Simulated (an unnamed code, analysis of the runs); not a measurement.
# linear P chain: one bond drawn out, part 3 of 4

Aim: how does the conductance of a linear P chain fall as one bond is opened?

unnamed code; DFT PBE, plane waves, PAW; relaxation of a chain's period (the session's first sound run).

So far, conductance of the junction (G₀): step 4 (transmission, stretch of the bond -0.2 Å) 2.89; step 5 (stretch of the bond 0.3 Å) 2.72; step 7 (stretch of the bond 0.7 Å) 1.66.

## (8) The open system, stretch of the bond 1.2 Å

Level of this step: DFT PBE, plane waves, PAW; transmission of a junction in a chain (unnamed code).

The bond is now opened by 1.2 Å, the other bonds kept.

The cell differs from the one that the last finished run ended in (c 32.199 → 32.699 Å).

input.yaml

```yaml
crystal:
  lattice:
    - [7.5, 0.0, 0.0]
    - [0.0, 7.5, 0.0]
    - [0.0, 0.0, 32.6994033053]
  atoms:
    - { symbol: P, position: [0.5, 0.5, 0.0] }
    - { symbol: P, position: [0.5, 0.5, 0.064220139] }
    - { symbol: P, position: [0.5, 0.5, 0.128440278] }
    - { symbol: P, position: [0.5, 0.5, 0.192660417] }
    - { symbol: P, position: [0.5, 0.5, 0.256880555] }
    - { symbol: P, position: [0.5, 0.5, 0.321100694] }
    - { symbol: P, position: [0.5, 0.5, 0.385320833] }
    - { symbol: P, position: [0.5, 0.5, 0.486238889] }
    - { symbol: P, position: [0.5, 0.5, 0.550459028] }
    - { symbol: P, position: [0.5, 0.5, 0.614679167] }
    - { symbol: P, position: [0.5, 0.5, 0.678899306] }
    - { symbol: P, position: [0.5, 0.5, 0.743119445] }
    - { symbol: P, position: [0.5, 0.5, 0.807339583] }
    - { symbol: P, position: [0.5, 0.5, 0.871559722] }
    - { symbol: P, position: [0.5, 0.5, 0.935779861] }
kpoints:
  mp_grid: { grid: [1, 1, 4] }
scf:
  occupations: { method: fermi_dirac, width: 0.05 }
hamiltonian:
  xc: pbe
output:
  transmission:
    e_range: [-2, 2]
    de: 0.035
    kmesh: [1, 1]
    reduced_basis: true
    leads: [[14, 0]]
  dos: { projected: true, e_range: [-4, 3] }
  write_potential: true
  write_density: true
  volumetric_format: npy
```

On the command line:

```sh
$ dft run input.yaml --threads 4 --pin off --max-ram 8192MiB --backend cpu --events-out ev --progress --plain --runs-dir out
```

Numbers of over 12 decimals in the logs are rounded to 6 here.

The log of the run:

```text
[...]
Crystal: 15 atoms, lattice volume = 1839.341 Å³
Basis set: ecut = 420 eV, 35973 PW (Γ)
Bands: 53, of which v1, the nominal top of the filled ones, is band 38 counted from 1 (37 counted from 0)
Symmetry: 16 space group operations
[...]
k-points: 3 of 4
[...]
points     : 1, standing for a mesh of 1 x 1
[...]
filled         : 109.6 meV under the level at which it is neutral
    channels       : 3.000000e0 a spin
[...]
junction   : crystal 0 to crystal 0, -1.75 to 28.85 Å
    transmission   : 5.710727e-1 a spin
[...]
conductance    : 7.8721e13 S/m² at 300 K (7.8738e13 on every other energy)
[...]
resistance     : 1.0283e-2 Ω µm² beyond half of each lead's own
[key lines of the parts left out:]
SCF converged after 10 iterations
Free energy (F): -11317.121065 eV
Fermi energy:    -3.639097 eV
```

Run time: 14 s. Hardware: 4 threads of Intel Xeon Gold 6455B (Sapphire Rapids), shared host; peak memory 2.3 GiB; 50 s of CPU time.

Transmission, one spin against energy, zero at the Fermi level:

| energy (eV) | transmission, one spin |
| --- | --- |
| -2.000 | 0.206 |
| -1.895 | 0.220 |
| -1.790 | 0.230 |
| -1.685 | 0.236 |
| -1.615 | 0.239 |
| -1.510 | 0.244 |
| -1.405 | 0.252 |
| -1.300 | 0.262 |
| -1.195 | 0.276 |
| -1.090 | 0.292 |
| -0.985 | 0.309 |
| -0.915 | 0.321 |
| -0.810 | 0.339 |
| -0.705 | 0.357 |
| -0.600 | 0.377 |
| -0.495 | 0.401 |
| -0.390 | 0.431 |
| -0.285 | 0.466 |
| -0.215 | 0.493 |
| -0.110 | 0.534 |
| -0.005 | 0.571 |
| 0.100 | 0.597 |
| 0.205 | 0.608 |
| 0.240 | 0.608 |
| 0.310 | 0.604 |
| 0.415 | 0.589 |
| 0.485 | 0.577 |
| 0.590 | 0.560 |
| 0.695 | 0.546 |
| 0.800 | 0.538 |
| 0.905 | 0.536 |
| 1.010 | 0.539 |
| 1.115 | 0.547 |
| 1.185 | 0.555 |
| 1.290 | 0.568 |
| 1.395 | 0.581 |
| 1.500 | 0.593 |
| 1.605 | 0.602 |
| 1.710 | 0.607 |
| 1.815 | 0.608 |
| 1.885 | 0.607 |

The conductance is 0.572 G₀, with 3 channels a spin open in the lead. The conductance is 0.34 times that of the last run that gave one. The lead's Hamiltonian steps by 55.2 meV, which the program calls too much for a lead. The largest term of the program's error estimate is 6 %.

## (9) The open system, stretch of the bond 1.8 Å

The bond is now opened by 1.8 Å, the other bonds kept.

The cell differs from the one that the last finished run ended in (c 32.699 → 33.299 Å).

input.yaml

```yaml
crystal:
  lattice:
    - [7.5, 0.0, 0.0]
    - [0.0, 7.5, 0.0]
    - [0.0, 0.0, 33.2994033053]
  atoms:
    - { symbol: P, position: [0.5, 0.5, 0.0] }
    - { symbol: P, position: [0.5, 0.5, 0.063062998] }
    - { symbol: P, position: [0.5, 0.5, 0.126125997] }
    - { symbol: P, position: [0.5, 0.5, 0.189188995] }
    - { symbol: P, position: [0.5, 0.5, 0.252251994] }
    - { symbol: P, position: [0.5, 0.5, 0.315314992] }
    - { symbol: P, position: [0.5, 0.5, 0.378377991] }
    - { symbol: P, position: [0.5, 0.5, 0.495496012] }
    - { symbol: P, position: [0.5, 0.5, 0.558559011] }
    - { symbol: P, position: [0.5, 0.5, 0.621622009] }
    - { symbol: P, position: [0.5, 0.5, 0.684685008] }
    - { symbol: P, position: [0.5, 0.5, 0.747748006] }
    - { symbol: P, position: [0.5, 0.5, 0.810811005] }
    - { symbol: P, position: [0.5, 0.5, 0.873874003] }
    - { symbol: P, position: [0.5, 0.5, 0.936937002] }
kpoints:
  mp_grid: { grid: [1, 1, 4] }
scf:
  occupations: { method: fermi_dirac, width: 0.05 }
hamiltonian:
  xc: pbe
output:
  transmission:
    e_range: [-2, 2]
    de: 0.035
    kmesh: [1, 1]
    reduced_basis: true
    leads: [[14, 0]]
  dos: { projected: true, e_range: [-4, 3] }
  write_potential: true
  write_density: true
  volumetric_format: npy
  elf: true
```

The log of the run:

```text
[...]
Crystal: 15 atoms, lattice volume = 1873.091 Å³
Basis set: ecut = 420 eV, 36647 PW (Γ)
Bands: 53, of which v1, the nominal top of the filled ones, is band 38 counted from 1 (37 counted from 0)
Symmetry: 16 space group operations
[...]
k-points: 3 of 4
[...]
points     : 1, standing for a mesh of 1 x 1
[...]
filled         : 129.6 meV under the level at which it is neutral
    channels       : 3.000000e0 a spin
[...]
junction   : crystal 0 to crystal 0, -1.75 to 29.45 Å
    transmission   : 1.277428e-1 a spin
[...]
conductance    : 1.7630e13 S/m² at 300 K (1.7636e13 on every other energy)
[...]
resistance     : 5.4301e-2 Ω µm² beyond half of each lead's own
[key lines of the parts left out:]
SCF converged after 12 iterations
Free energy (F): -11317.044269 eV
Fermi energy:    -3.677591 eV
```

Wall time 14 s (4 threads); peak memory 2.3 GiB.

The conductance is 0.128 G₀, with 3 channels a spin open in the lead. The conductance is 0.22 times that of the last run that gave one. The lead's Hamiltonian steps by 52.0 meV, which the program calls too much for a lead. The largest term of the program's error estimate is 7 %.

## (10) Landauer integrals

This step: Landauer integrals over the computed T(E), interpolated linearly between its energies (analysis of the runs above).

Numbers from this step:

```
conductance at 300 K, interpolated from T(E) : 0.1280 G₀
thermopower at 300 K                         : -4.736 μV/K
Lorenz number over L0                        : 0.9942
```

T(E) held rigid; rough near sharp steps of T(E). Table of conductance at 300 K by shift of the leads' level:

| shift of the leads' level (eV) | conductance at 300 K (G₀) |
| --- | --- |
| -1.65 | 0.0477 |
| -1.55 | 0.0493 |
| -1.45 | 0.0512 |
| -1.40 | 0.0522 |
| -1.30 | 0.0546 |
| -1.20 | 0.0575 |
| -1.10 | 0.0608 |
| -1.05 | 0.0626 |
| -0.95 | 0.0664 |
| -0.85 | 0.0704 |
| -0.75 | 0.0746 |
| -0.65 | 0.0791 |
| -0.60 | 0.0816 |
| -0.50 | 0.0871 |
| -0.40 | 0.0935 |
| -0.30 | 0.101 |
| -0.20 | 0.110 |
| -0.15 | 0.114 |
| -0.05 | 0.124 |
| 0.05 | 0.132 |
| 0.15 | 0.138 |
| 0.20 | 0.140 |
| 0.30 | 0.142 |
| 0.40 | 0.142 |
| 0.50 | 0.141 |
| 0.60 | 0.140 |
| 0.65 | 0.140 |
| 0.75 | 0.140 |
| 0.85 | 0.141 |
| 0.95 | 0.143 |
| 1.05 | 0.146 |
| 1.10 | 0.148 |
| 1.20 | 0.153 |
| 1.30 | 0.158 |
| 1.40 | 0.163 |
| 1.45 | 0.166 |
| 1.55 | 0.171 |
| 1.65 | 0.176 |

T(E) held rigid; rough near sharp steps of T(E). The thermopower at 300 K by shift of the leads' level:

| shift of the leads' level (eV) | thermopower at 300 K (μV/K) |
| --- | --- |
| -1.65 | -2.52 |
| -1.55 | -2.53 |
| -1.40 | -3.09 |
| -1.30 | -3.56 |
| -1.20 | -3.95 |
| -1.10 | -4.21 |
| -0.95 | -4.30 |
| -0.85 | -4.25 |
| -0.75 | -4.26 |
| -0.65 | -4.42 |
| -0.50 | -4.99 |
| -0.40 | -5.49 |
| -0.30 | -5.91 |
| -0.15 | -5.94 |
| -0.05 | -5.28 |
| 0.05 | -4.07 |
| 0.15 | -2.54 |
| 0.30 | -0.479 |
| 0.40 | 0.326 |
| 0.50 | 0.590 |
| 0.65 | 0.235 |
| 0.75 | -0.268 |
| 0.85 | -0.834 |
| 0.95 | -1.38 |
| 1.10 | -2.05 |
| 1.20 | -2.35 |
| 1.30 | -2.48 |
| 1.40 | -2.45 |
| 1.55 | -2.14 |
| 1.65 | -1.83 |

The two levels move by half the bias each and T(E) is held rigid. The current from the zero-bias T(E) by bias:

| bias (V) | current from the zero-bias T(E) (μA) |
| --- | --- |
| 0.000 | 0 |
| 0.100 | 0.991 |
| 0.200 | 1.98 |
| 0.300 | 2.96 |
| 0.400 | 3.93 |
| 0.500 | 4.90 |
| 0.600 | 5.85 |
| 0.700 | 6.78 |
| 0.800 | 7.70 |
| 0.900 | 8.61 |
| 1.000 | 9.50 |
| 1.100 | 10.4 |
| 1.200 | 11.2 |
| 1.300 | 12.1 |
| 1.400 | 12.9 |
| 1.500 | 13.8 |
| 1.600 | 14.6 |
| 1.700 | 15.4 |
| 1.800 | 16.2 |
| 1.900 | 17.0 |
| 2.000 | 17.9 |

The thermopower is -4.74 μV/K. The Lorenz ratio is 0.99, where the Wiedemann-Franz law gives 1. Moving the level by up to 0.1 eV either way gives -5.7 to -3.3 μV/K.

## (11) Transmission between the leads, stretch of the bond 2.5 Å

This step: DFT PBE, plane waves, PAW; transmission of a junction in a chain (unnamed code).

The bond is now opened by 2.5 Å, the other bonds kept.

The cell differs from the one that the last finished run ended in (c 33.299 → 33.999 Å).

input.yaml

```yaml
crystal:
  lattice:
    - [7.5, 0.0, 0.0]
    - [0.0, 7.5, 0.0]
    - [0.0, 0.0, 33.9994033053]
  atoms:
    - { symbol: P, position: [0.5, 0.5, 0.0] }
    - { symbol: P, position: [0.5, 0.5, 0.06176462] }
    - { symbol: P, position: [0.5, 0.5, 0.12352924] }
    - { symbol: P, position: [0.5, 0.5, 0.18529386] }
    - { symbol: P, position: [0.5, 0.5, 0.247058479] }
    - { symbol: P, position: [0.5, 0.5, 0.308823099] }
    - { symbol: P, position: [0.5, 0.5, 0.370587719] }
    - { symbol: P, position: [0.5, 0.5, 0.505883041] }
    - { symbol: P, position: [0.5, 0.5, 0.567647661] }
    - { symbol: P, position: [0.5, 0.5, 0.629412281] }
    - { symbol: P, position: [0.5, 0.5, 0.691176901] }
    - { symbol: P, position: [0.5, 0.5, 0.752941521] }
    - { symbol: P, position: [0.5, 0.5, 0.81470614] }
    - { symbol: P, position: [0.5, 0.5, 0.87647076] }
    - { symbol: P, position: [0.5, 0.5, 0.93823538] }
kpoints:
  mp_grid: { grid: [1, 1, 4] }
scf:
  occupations: { method: fermi_dirac, width: 0.05 }
hamiltonian:
  xc: pbe
output:
  transmission:
    e_range: [-2, 2]
    de: 0.035
    kmesh: [1, 1]
    reduced_basis: true
    leads: [[14, 0]]
  dos: { projected: true, e_range: [-4, 3] }
  write_potential: true
  write_density: true
  volumetric_format: npy
```

The log of the run:

```text
[...]
Crystal: 15 atoms, lattice volume = 1912.466 Å³
Basis set: ecut = 420 eV, 37425 PW (Γ)
Bands: 53, of which v1, the nominal top of the filled ones, is band 38 counted from 1 (37 counted from 0)
Symmetry: 16 space group operations
[...]
k-points: 3 of 4
[...]
points     : 1, standing for a mesh of 1 x 1
[...]
filled         : 136.5 meV under the level at which it is neutral
    channels       : 3.000000e0 a spin
[...]
junction   : crystal 0 to crystal 0, -1.75 to 30.15 Å
    transmission   : 2.139742e-2 a spin
[...]
conductance    : 2.9563e12 S/m² at 300 K (2.9576e12 on every other energy)
[...]
resistance     : 3.3584e-1 Ω µm² beyond half of each lead's own
[key lines of the parts left out:]
SCF converged after 13 iterations
Free energy (F): -11317.014786 eV
Fermi energy:    -3.710071 eV
```

It took 15 s on 4 threads; peak memory 2.3 GiB.

The conductance is 0.0215 G₀, with 3 channels a spin open in the lead. The conductance is 0.17 times that of the last run that gave one. The lead's Hamiltonian steps by 49.9 meV, which the program calls too much for a lead. The largest term of the program's error estimate is 9 %.

## (12) Transmission between the leads, stretch of the bond 3.3 Å

The bond is now opened by 3.3 Å, the other bonds kept.

The cell differs from the one that the last finished run ended in (c 33.999 → 34.799 Å).

input.yaml, the sections that differ from step 11:

```yaml
crystal:
  lattice:
    - [7.5, 0.0, 0.0]
    - [0.0, 7.5, 0.0]
    - [0.0, 0.0, 34.7994033053]
  atoms:
    - { symbol: P, position: [0.5, 0.5, 0.0] }
    - { symbol: P, position: [0.5, 0.5, 0.060344719] }
    - { symbol: P, position: [0.5, 0.5, 0.120689438] }
    - { symbol: P, position: [0.5, 0.5, 0.181034158] }
    - { symbol: P, position: [0.5, 0.5, 0.241378877] }
    - { symbol: P, position: [0.5, 0.5, 0.301723596] }
    - { symbol: P, position: [0.5, 0.5, 0.362068315] }
    - { symbol: P, position: [0.5, 0.5, 0.517242246] }
    - { symbol: P, position: [0.5, 0.5, 0.577586966] }
    - { symbol: P, position: [0.5, 0.5, 0.637931685] }
    - { symbol: P, position: [0.5, 0.5, 0.698276404] }
    - { symbol: P, position: [0.5, 0.5, 0.758621123] }
    - { symbol: P, position: [0.5, 0.5, 0.818965842] }
    - { symbol: P, position: [0.5, 0.5, 0.879310562] }
    - { symbol: P, position: [0.5, 0.5, 0.939655281] }
# kpoints, scf, hamiltonian, output: as in step 11
```

The log of the run:

```text
[...]
Crystal: 15 atoms, lattice volume = 1957.466 Å³
Basis set: ecut = 420 eV, 38349 PW (Γ)
Bands: 53, of which v1, the nominal top of the filled ones, is band 38 counted from 1 (37 counted from 0)
Symmetry: 16 space group operations
[...]
k-points: 3 of 4
[...]
points     : 1, standing for a mesh of 1 x 1
[...]
filled         : 137.9 meV under the level at which it is neutral
    channels       : 3.000000e0 a spin
[...]
junction   : crystal 0 to crystal 0, -1.75 to 30.95 Å
    transmission   : 2.831207e-3 a spin
[...]
conductance    : 3.9165e11 S/m² at 300 K (3.9186e11 on every other energy)
[...]
resistance     : 2.5509e0 Ω µm² beyond half of each lead's own
[key lines of the parts left out:]
SCF converged after 13 iterations
Free energy (F): -11317.004818 eV
Fermi energy:    -3.743563 eV
```

Wall time 15 s (4 threads); peak memory 2.4 GiB.

The transmission, one spin by energy, zero at the Fermi level:

energy (eV), transmission, one spin and a bar:
```
   -2.000     0.0006 
   -1.790     0.0007 
   -1.615     0.0007 #
   -1.405     0.0009 #
   -1.195     0.0010 ##
   -0.985     0.0012 ##
   -0.810     0.0014 ###
   -0.600     0.0016 ####
   -0.390     0.0020 #####
   -0.215     0.0023 ######
   -0.005     0.0028 ########
    0.205     0.0033 ##########
    0.415     0.0037 ###########
    0.590     0.0041 ############
    0.800     0.0045 ##############
    1.010     0.0051 ################
    1.185     0.0058 ##################
    1.395     0.0067 #####################
    1.605     0.0079 #########################
    1.815     0.0092 ##############################
```

The conductance is 0.00284 G₀, with 3 channels a spin open in the lead. The conductance is 0.13 times that of the last run that gave one. The lead's Hamiltonian steps by 49.5 meV, which the program calls too much for a lead. The largest term of the program's error estimate is 12 %.

## (13) Transmission between the leads, stretch of the bond 4.2 Å

The bond is now opened by 4.2 Å, the other bonds kept.

The cell differs from the one that the last finished run ended in (c 34.799 → 35.699 Å).

input.yaml, the sections that differ from step 12:

```yaml
crystal:
  lattice:
    - [7.5, 0.0, 0.0]
    - [0.0, 7.5, 0.0]
    - [0.0, 0.0, 35.6994033053]
  atoms:
    - { symbol: P, position: [0.5, 0.5, 0.0] }
    - { symbol: P, position: [0.5, 0.5, 0.058823398] }
    - { symbol: P, position: [0.5, 0.5, 0.117646797] }
    - { symbol: P, position: [0.5, 0.5, 0.176470195] }
    - { symbol: P, position: [0.5, 0.5, 0.235293593] }
    - { symbol: P, position: [0.5, 0.5, 0.294116992] }
    - { symbol: P, position: [0.5, 0.5, 0.35294039] }
    - { symbol: P, position: [0.5, 0.5, 0.529412813] }
    - { symbol: P, position: [0.5, 0.5, 0.588236212] }
    - { symbol: P, position: [0.5, 0.5, 0.64705961] }
    - { symbol: P, position: [0.5, 0.5, 0.705883008] }
    - { symbol: P, position: [0.5, 0.5, 0.764706407] }
    - { symbol: P, position: [0.5, 0.5, 0.823529805] }
    - { symbol: P, position: [0.5, 0.5, 0.882353203] }
    - { symbol: P, position: [0.5, 0.5, 0.941176602] }
# kpoints, scf, hamiltonian, output: as in step 12
```

The log of the run:

```text
[...]
Crystal: 15 atoms, lattice volume = 2008.091 Å³
Basis set: ecut = 420 eV, 39239 PW (Γ)
Bands: 53, of which v1, the nominal top of the filled ones, is band 38 counted from 1 (37 counted from 0)
Symmetry: 16 space group operations
[...]
k-points: 3 of 4
[...]
points     : 1, standing for a mesh of 1 x 1
[...]
filled         : 138.1 meV under the level at which it is neutral
    channels       : 3.000000e0 a spin
[...]
junction   : crystal 0 to crystal 0, -1.75 to 31.85 Å
    transmission   : 2.922748e-4 a spin
[...]
conductance    : 4.0491e10 S/m² at 300 K (4.0518e10 on every other energy)
[...]
resistance     : 2.4695e1 Ω µm² beyond half of each lead's own
[key lines of the parts left out:]
SCF converged after 13 iterations
Free energy (F): -11317.001895 eV
Fermi energy:    -3.780027 eV
```

The job ended after 15 s (4 threads; peak memory 2.4 GiB; 53 s of CPU time).

The conductance is 2.9e-4 G₀, with 3 channels a spin open in the lead. The conductance is 0.10 times that of the last run that gave one. The lead's Hamiltonian steps by 49.5 meV, which the program calls too much for a lead. The largest term of the program's error estimate is 15 %.

## (14) Comparing the runs

Times are for 4 threads of Intel Xeon Gold 6455B (Sapphire Rapids), shared host. Results by setting:

| no. | stretch of the bond (Å) | conductance at 300 K (G₀) | time | memory (GiB) |
| --- | --- | --- | --- | --- |
| 1 | -0.2 | 2.893 | 12 s | 2.2 |
| 2 | 0.3 | 2.721 | 12 s | 2.2 |
| 3 | 0.7 | 1.659 | 12 s | 2.2 |
| 4 | 1.2 | 0.5715 | 14 s | 2.3 |
| 5 | 1.8 | 0.1280 | 14 s | 2.3 |
| 6 | 2.5 | 0.02146 | 15 s | 2.3 |
| 7 | 3.3 | 0.002843 | 15 s | 2.4 |
| 8 | 4.2 | 2.94e-4 | 15 s | 2.4 |

The runs together. The transmission by energy, zero at the Fermi level:

| energy (eV) | -0.2 | 0.3 | 1.2 | 1.8 | 3.3 | 4.2 |
| --- | --- | --- | --- | --- | --- | --- |
| -2.0000 | 2.53 | 1.96 | 0.206 | 0.0401 | 5.6e-4 | 4.2e-5 |
| -1.7550 | 2.59 | 2.07 | 0.233 | 0.0459 | 6.8e-4 | 5.3e-5 |
| -1.5100 | 2.67 | 2.13 | 0.244 | 0.0500 | 8.0e-4 | 6.6e-5 |
| -1.2650 | 2.75 | 2.27 | 0.266 | 0.0555 | 9.6e-4 | 8.2e-5 |
| -0.9850 | 2.80 | 2.41 | 0.309 | 0.0650 | 0.00119 | 1.1e-4 |
| -0.7400 | 2.82 | 2.49 | 0.351 | 0.0750 | 0.00145 | 1.3e-4 |
| -0.4950 | 2.85 | 2.58 | 0.401 | 0.0872 | 0.00179 | 1.7e-4 |
| -0.2500 | 2.88 | 2.67 | 0.479 | 0.105 | 0.00224 | 2.2e-4 |
| -0.0050 | 2.89 | 2.72 | 0.571 | 0.128 | 0.00283 | 2.9e-4 |
| 0.1000 | 2.89 | 2.73 | 0.597 | 0.136 | 0.00309 | 3.2e-4 |
| 0.2400 | 2.89 | 2.71 | 0.608 | 0.142 | 0.00340 | 3.7e-4 |
| 0.4850 | 2.86 | 2.66 | 0.577 | 0.141 | 0.00385 | 4.5e-4 |
| 0.7650 | 2.84 | 2.61 | 0.540 | 0.140 | 0.00443 | 5.6e-4 |
| 1.0100 | 2.83 | 2.60 | 0.539 | 0.145 | 0.00514 | 6.9e-4 |
| 1.2550 | 2.84 | 2.61 | 0.563 | 0.155 | 0.00609 | 8.7e-4 |
| 1.5000 | 2.84 | 2.63 | 0.593 | 0.169 | 0.00729 | 0.00111 |
| 1.7450 | 2.83 | 2.62 | 0.608 | 0.180 | 0.00874 | 0.00143 |

## (15) Fit

This step: exponential fit of the tunnelling conductance (analysis of the runs above).

A straight line through the logarithm tests for exponential decay.

Conductance of the junction against stretch of one bond:

| stretch of one bond (Å) | conductance of the junction (G₀) |
| --- | --- |
| 1.800 | 0.128 |
| 2.500 | 0.0215 |
| 3.300 | 0.00284 |
| 4.200 | 2.9e-4 |

(Continued in part 4 of 4.)

[Logs are printed without paths, hosts, clocks, repeated set-up lines and the standing remarks that a program may print on its own settings, such as how far it seeks lower states.]

[Hosts, paths, dates, database ids (printed as entryN), source tags and the programs' standing remarks are cut or masked in the printed files.]
